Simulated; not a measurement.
System: H5PbCBr3N2 (CH(NH2)2PbBr3).

The structure was built from a prototype and need not be the compound's stable phase.

```cif
data_structure
_symmetry_space_group_name_H-M 'P 1'
_symmetry_Int_Tables_number 1
_cell_length_a 5.9839
_cell_length_b 6.0145
_cell_length_c 6.0258
_cell_angle_alpha 87.333
_cell_angle_beta 82.854
_cell_angle_gamma 88.322
_cell_volume 214.89
loop_
_atom_site_label
_atom_site_type_symbol
_atom_site_fract_x
_atom_site_fract_y
_atom_site_fract_z
_atom_site_occupancy
C1 C 0.99192 0.94233 0.04068 1
H2 H 0.96696 0.78998 0.14565 1
N3 N 0.86574 0.97694 0.87883 1
N4 N 0.14686 0.07697 0.08606 1
H5 H 0.74639 0.86432 0.85852 1
H6 H 0.24209 0.03636 0.21303 1
H7 H 0.88354 0.11393 0.77101 1
H8 H 0.18272 0.22358 0.99834 1
Pb9 Pb 0.49413 0.49501 0.48912 1
Br10 Br 0.48248 0.53552 0.99197 1
Br11 Br 0.49777 0.99379 0.48352 1
Br12 Br 0.99829 0.46596 0.54043 1
```

The structure was relaxed with PBE-D3(BJ). The runs that relaxed it are not among those shown. Spin-orbit coupling is left out unless a run names it. PAW set soft_2, made with PBE.

Gaps computed with an electronic-structure code without a self-energy: PBE 1.95 eV.

Q: Estimate the G0W0@PBE gap with 4×4×4 mesh, 896 empty bands, screening to 150 eV, default PAW files.

About 3.10 eV: on its mesh the run moves the gap from 1.96 eV by +1.15 eV. Bands and cutoff are finite, so the gap is not at the basis limit. The miss can reach some tenths of an eV and take either sign; the mesh is an error of its own. Where an edge is built on 6p states of lead, bismuth or thallium, scalar-relativistic gaps usually stand too wide, by a few tenths to over one eV. The many-body steps are scalar-relativistic: spin-orbit coupling is not in them.

Run times and hardware (PBE, H5PbCBr3N2, 12 atoms, k-mesh 4×4×4, cutoff 420 eV), all on 1 × NVIDIA H100 80GB HBM3 (shared by up to 6 runs) with 3 threads of AMD EPYC 7R13 (Zen 3), shared host:

| run | empty bands | screening cutoff | frequencies | wall time |
| --- | --- | --- | --- | --- |
| SCF and bands | – | – | – | 9.6 s |
| G0W0 | 896 | 150 eV | contour deformation | 8.7 min |

[Paths, hosts, dates, memory and timing lines, banners, echoed tables and standing remarks are left out of the program output.]

[Logs are printed without paths, hosts, clocks, repeated set-up lines and the standing remarks that a program may print on its own settings, such as how far it seeks lower states.]

[Runs of the session that timed out or met a known fault of the program may be left out.]

[Cells called generated may have been cut or substituted from an entry of the Crystallography Open Database or the Materials Project.]

[Hosts, paths, dates, database ids (printed as entryN), source tags and the programs' standing remarks are cut or masked in the printed files.]
